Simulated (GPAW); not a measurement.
# Work function of 1T-SiSe2 monolayer at several levels, part 2 of 2

Wanted: work functions and dipole of 1T-SiSe2 monolayer, with the cost of each level. Where a layer proves gapped, the work function hangs on where the smearing puts the Fermi level, and the band edges take its place.

GPAW 26.7.0; GPAW, PAW setups; layer in a repeated cell with vacuum, relaxation of atoms and in-plane cell (the session's first sound run).

So far, upper work function (eV): step 3 (the slab's potential, PBE, GPAW) 5.39; step 4 (revPBE) 5.27; step 5 (RPBE) 5.27; step 6 (GPAW, PAW setups) 5.73; step 7 (LDA) 5.68.

### Step 8. OptPBE vdW: xc = "optPBE-vdW"

Level of this step: GPAW, PAW setups; slab in vacuum (GPAW).

The same geometry under optPBE-vdW, to see how far the functional moves the levels against the vacuum (the van der Waals functionals take revPBE setups).

The input, run.py:

```python
import json
import numpy as np
from ase import Atoms
from gpaw import GPAW, PW

slab = Atoms(
    ['Se', 'Si', 'Se'],
    positions=[
        [1.75537, 1.01346, 8.00000],
        [-0.00000, -0.00000, 9.43834],
        [-0.00000, 2.02693, 10.87669]],
    cell=[[3.51074, 0.0, 0.0], [-1.75537, 3.04039, 0.0], [0.0, 0.0, 18.8767]],
    pbc=[True, True, False])

slab.calc = GPAW(mode=PW(400), xc='optPBE-vdW', kpts={'size': (9, 9, 1), 'gamma': True},
                 occupations={'name': 'fermi-dirac', 'width': 0.05}, nbands='200%',
                 convergence={'density': 1e-05}, maxiter=200,
                 poissonsolver={'dipolelayer': 'xy'},
                 symmetry={'tolerance': 1e-3}, txt='slab.txt')
result = {}
energy = slab.get_potential_energy()
fermi = slab.calc.get_fermi_level()
v = slab.calc.get_electrostatic_potential().mean((0, 1)) - fermi
n = slab.calc.get_pseudo_density().mean((0, 1))
L = slab.cell[2, 2]
z = np.arange(len(v)) * L / len(v)
low, high = slab.positions[:, 2].min(), slab.positions[:, 2].max()
below, above = np.interp([low - 5.8, high + 5.8], z, v)
slopes = [np.interp(x, z, np.gradient(v, z)) for x in (low - 5.8, high + 5.8)]
eps = np.array([[slab.calc.get_eigenvalues(k, s) for k in range(len(slab.calc.get_ibz_k_points()))]
                for s in range(slab.calc.get_number_of_spins())]) - fermi
top, bottom = eps[eps < 0].max(), eps[eps > 0].min()
dipole = slab.get_dipole_moment()[2]
print(f'energy {energy:.4f} eV, Fermi level {fermi:.4f} eV, dipole {dipole:.5f} e A')
print(f'potential 5.8 A off the faces, from the Fermi level: lower {below:.4f} eV, upper {above:.4f} eV')
print(f'slope of the potential there: lower {slopes[0]:.5f}, upper {slopes[1]:.5f} eV/A')
print(f'nearest levels on the mesh: {top:.4f} and {bottom:.4f} eV')
print('magnetic moment', round(slab.get_magnetic_moment(), 3))
result.update(energy=energy, fermi=fermi, dipole=dipole, below=below, above=above, slopes=slopes, edges=[top, bottom],
              z=z.tolist(), v=v.tolist(), n=n.tolist(), positions=slab.positions.tolist(),
              forces=slab.get_forces(apply_constraint=False).tolist(), moments=slab.get_magnetic_moments().tolist())
json.dump(result, open('result.json', 'w'))
```

Command:

```console
OMP_NUM_THREADS=1 OPENBLAS_NUM_THREADS=1 python run.py
```

Output:

```text
energy -42.0060 eV, Fermi level -1.9008 eV, dipole 0.00001 e A
potential 5.8 A off the faces, from the Fermi level: lower 5.5846 eV, upper 5.5866 eV
slope of the potential there: lower -0.00002, upper 0.00002 eV/A
nearest levels on the mesh: -0.3166 and 0.3092 eV
magnetic moment 0.0
```

The job ended after 10 s (1 thread of AMD EPYC 9R45 (Zen 5), shared host; peak memory 0.33 GiB).

Numbers from this step:

```yaml
dipole_along_the_normal: 8.97e-6 e·Å
levels_nearest_the_fermi_level_on_the_mesh: -0.3166, 0.3092 eV from the Fermi level
upper_work_function: 5.587 eV
lower_work_function: 5.585 eV
upper_ionisation_energy: 5.903 eV
```

The highest filled level lies 0.317 eV under the Fermi level, so the ionisation energy from the upper face is 5.587 + 0.317 = 5.903 eV, against 5.675 eV in the base run.

### Step 9. Real-space grid: mode = "fd"

A real-space grid is a second complete basis, so it checks the plane-wave result.

Edit run.py of step 8 so:

```diff
@@ -3,3 +3,3 @@
 from ase import Atoms
-from gpaw import GPAW, PW
+from gpaw import GPAW
 
@@ -14,3 +14,3 @@
 
-slab.calc = GPAW(mode=PW(400), xc='optPBE-vdW', kpts={'size': (9, 9, 1), 'gamma': True},
+slab.calc = GPAW(mode='fd', h=0.18, xc='PBE', kpts={'size': (9, 9, 1), 'gamma': True},
                  occupations={'name': 'fermi-dirac', 'width': 0.05}, nbands='200%',
```

Output:

```text
energy -13.2870 eV, Fermi level -5.3873 eV, dipole -0.00012 e A
potential 5.8 A off the faces, from the Fermi level: lower 5.3863 eV, upper 5.3883 eV
slope of the potential there: lower -0.00001, upper 0.00001 eV/A
nearest levels on the mesh: -0.2872 and 0.2802 eV
magnetic moment 0.0
```

It took 17 s on 1 thread; peak memory 0.29 GiB.

This step gave:

- dipole along the normal: -1.17e-4 e·Å
- levels nearest the Fermi level on the mesh: -0.2872, 0.2802 eV from the Fermi level
- upper work function: 5.388 eV
- lower work function: 5.386 eV
- upper ionisation energy: 5.675 eV

Table of electrostatic potential energy of an electron (without an applied field's), less the Fermi level, planar mean by z:

z (Å), electrostatic potential energy of an electron (without an applied field's), less the Fermi level, planar mean (eV) and a bar from the least value:
```
      0.0        5.4 ##############################
      0.5        5.4 ##############################
      1.0        5.4 ##############################
      1.5        5.4 ##############################
      2.0        5.4 ##############################
      2.5        5.4 ##############################
      3.0        5.4 ##############################
      3.5        5.4 ##############################
      4.0        5.4 ##############################
      4.5        5.4 ##############################
      5.0        5.4 ##############################
      5.5        5.4 ##############################
      6.0        5.3 ##############################
      6.5        4.8 #############################
      7.0        2.9 ###########################
      7.5       -4.9 #################
      8.0      -17.7 
      8.5       -7.6 #############
      9.0       -7.0 ##############
      9.5      -11.6 ########
     10.0       -5.8 ###############
     10.5      -10.3 ##########
     11.0      -16.2 ##
     11.5       -2.0 ####################
     12.0        3.6 ############################
     12.5        5.0 #############################
     13.0        5.3 ##############################
     13.5        5.4 ##############################
     14.0        5.4 ##############################
     14.5        5.4 ##############################
     15.0        5.4 ##############################
     15.5        5.4 ##############################
     16.0        5.4 ##############################
     16.5        5.4 ##############################
     17.0        5.4 ##############################
     17.5        5.4 ##############################
     18.0        5.4 ##############################
     18.5        5.4 ##############################
```

The highest filled level lies 0.287 eV under the Fermi level, so the ionisation energy from the upper face is 5.388 + 0.287 = 5.675 eV, against 5.675 eV in the base run.

### Step 10. Atomic orbitals: mode = "lcao"

Atom-centred orbitals end a few angstrom from the surface, which tests how much the density's tail matters.

Edit run.py of step 9 so:

```diff
@@ -14,4 +14,4 @@
 
-slab.calc = GPAW(mode='fd', h=0.18, xc='PBE', kpts={'size': (9, 9, 1), 'gamma': True},
-                 occupations={'name': 'fermi-dirac', 'width': 0.05}, nbands='200%',
+slab.calc = GPAW(mode='lcao', basis='dzp', h=0.18, xc='PBE', kpts={'size': (9, 9, 1), 'gamma': True},
+                 occupations={'name': 'fermi-dirac', 'width': 0.05}, nbands='120%',
                  convergence={'density': 1e-05}, maxiter=200,
```

Output:

```text
energy -12.7579 eV, Fermi level -5.1370 eV, dipole -0.00012 e A
potential 5.8 A off the faces, from the Fermi level: lower 5.1360 eV, upper 5.1380 eV
slope of the potential there: lower 0.00000, upper 0.00000 eV/A
nearest levels on the mesh: -0.3271 and 0.3201 eV
magnetic moment 0.0
```

Run time: 13 s. Hardware: 1 thread; peak memory 0.21 GiB.

Numbers from this step:

* levels nearest the Fermi level on the mesh: -0.3271, 0.3201 eV from the Fermi level
* upper work function: 5.138 eV
* lower work function: 5.136 eV
* upper ionisation energy: 5.465 eV

Table of electrostatic potential energy of an electron (without an applied field's), less the Fermi level, planar mean by z:

```csv
z (Å),"electrostatic potential energy of an electron (without an applied field's), less the Fermi level, planar mean (eV)"
0.0,5.14
0.5,5.14
1.0,5.14
1.5,5.14
2.0,5.14
2.5,5.14
3.0,5.14
3.5,5.14
4.0,5.14
4.5,5.14
5.0,5.14
5.5,5.13
6.0,5.09
6.5,4.73
7.0,2.85
7.5,-4.95
8.0,-17.8
8.5,-7.77
9.0,-7.23
9.5,-11.8
10.0,-5.99
10.5,-10.4
11.0,-16.3
11.5,-2.05
12.0,3.61
12.5,4.89
13.0,5.11
13.5,5.14
14.0,5.14
14.5,5.14
15.0,5.14
15.5,5.14
16.0,5.14
16.5,5.14
17.0,5.14
17.5,5.14
18.0,5.14
18.5,5.14
```

The highest filled level lies 0.327 eV under the Fermi level, so the ionisation energy from the upper face is 5.138 + 0.327 = 5.465 eV, against 5.675 eV in the base run.

### Step 11. The ladder

Times are for 1 thread of AMD EPYC 9R45 (Zen 5), shared host. The series side by side:

```csv
no.,run,upper ionisation energy (eV),time,memory (GiB)
1,pw,5.675,6.5 s,0.18
2,revPBE,5.586,6.4 s,0.18
3,RPBE,5.588,6.4 s,0.18
4,vdW DF2,6.034,11 s,0.33
5,LDA,5.922,6.5 s,0.18
6,optPBE vdW,5.903,10 s,0.33
7,fd,5.675,17 s,0.29
8,lcao,5.465,13 s,0.21
```

### Step 12. Side by side

Results and costs are gathered.

This step: comparison of work functions, dipole and cost (GPAW 26.7.0).

Ladder, by row:

```csv
step,code,"work function, upper (eV)","work function, lower (eV)",dipole (e Å),wall time (s),peak memory (GiB),threads
pw,GPAW,5.388,5.386,9.52e-6,6.45,0.18,1
revPBE,GPAW,5.272,5.27,9.07e-6,6.42,0.18,1
RPBE,GPAW,5.267,5.265,8.91e-6,6.37,0.18,1
vdW-DF2,GPAW,5.728,5.726,8.65e-6,10.58,0.33,1
LDA,GPAW,5.68,5.678,1.15e-5,6.46,0.18,1
optPBE-vdW,GPAW,5.587,5.585,8.97e-6,10.1,0.33,1
fd,GPAW,5.388,5.386,-1.17e-4,16.77,0.29,1
lcao,GPAW,5.138,5.136,-1.17e-4,12.51,0.21,1
```

### Step 13. A changed run

One more run, with changed settings.

This step: GPAW, PAW setups; slab in vacuum (GPAW 26.7.0).

Edit run.py of step 10 so:

```diff
@@ -3,3 +3,4 @@
 from ase import Atoms
-from gpaw import GPAW
+from gpaw import GPAW, PW
+from gpaw.external import ConstantElectricField
 
@@ -12,8 +13,8 @@
     cell=[[3.51074, 0.0, 0.0], [-1.75537, 3.04039, 0.0], [0.0, 0.0, 18.8767]],
-    pbc=[True, True, False])
+    pbc=[True, True, True])
 
-slab.calc = GPAW(mode='lcao', basis='dzp', h=0.18, xc='PBE', kpts={'size': (9, 9, 1), 'gamma': True},
-                 occupations={'name': 'fermi-dirac', 'width': 0.05}, nbands='120%',
-                 convergence={'density': 1e-05}, maxiter=200,
-                 poissonsolver={'dipolelayer': 'xy'},
+slab.calc = GPAW(mode=PW(400), xc='PBE', kpts={'size': (9, 9, 1), 'gamma': True},
+                 occupations={'name': 'fermi-dirac', 'width': 0.05}, nbands='200%',
+                 convergence={'density': 1e-05}, maxiter=50,
+                 external=ConstantElectricField(0.1, [0, 0, 1]),
                  symmetry={'tolerance': 1e-3}, txt='slab.txt')
```

Output:

```text
energy -13.3482 eV, Fermi level -1.7602 eV, dipole 0.04117 e A
potential 5.8 A off the faces, from the Fermi level: lower 5.4701 eV, upper 5.3074 eV
slope of the potential there: lower 0.03695, upper 0.03699 eV/A
nearest levels on the mesh: -0.2866 and 0.2797 eV
magnetic moment 0.0
```

Run time: 19 s. Hardware: 1 thread; peak memory 0.24 GiB.

The run finished. A setting was moved off its sound value on purpose, so it serves as a test and not as the result.

The fault put into the input: a field without a dipole layer in a repeating cell (field = 0.1, dipole = false and pbc_z = true).

The two runs compared:

```csv
quantity,this run,sound run,difference
dipole along the normal (e·Å),0.041169,9.515e-6,0.0412
```

The two runs differ clearly in the dipole along the normal: 0.0412 e·Å against 9.5e-6 e·Å.

### Step 14. Summary of results

| Property | Result |
| --- | --- |
| work function, both faces (Fermi level placed in the gap by the smearing) | 5.39 eV |
| ionisation energy from the upper face (highest filled level on the mesh) | 5.68 eV |
| electron affinity from the upper face (lowest empty Kohn-Sham level on the mesh) | 5.11 eV |
| dipole along the normal | 9.5e-6 e Å, near the numerical noise |

What this shows: With plane waves and PBE the ionisation energy from the upper face is 5.68 eV and the Kohn-Sham electron affinity 5.11 eV. The levels nearest the Fermi level on the mesh lie 0.566 eV apart, so the slab is gapped there: the smearing puts the Fermi level inside the gap, and from either face the ionisation energy is the work function plus 0.29 eV. Both are Kohn-Sham levels on the mesh, and semilocal gaps are too small, so the affinity tends to come out too large and the ionisation energy too small. Work functions of a gapped slab move with the place of the Fermi level in the gap; over the runs without a planted fault the highest filled level on the mesh lies 5.47 (lcao) to 6.03 eV (vdW-DF2) under the upper vacuum level. The layer's cell and atoms come from the relaxation; spin-orbit coupling and temperature are left out.

[Logs are printed without paths, hosts, clocks, repeated set-up lines and the standing remarks that a program may print on its own settings, such as how far it seeks lower states.]

[Hosts, paths, dates, database ids (printed as entryN), source tags and the programs' standing remarks are cut or masked in the printed files.]
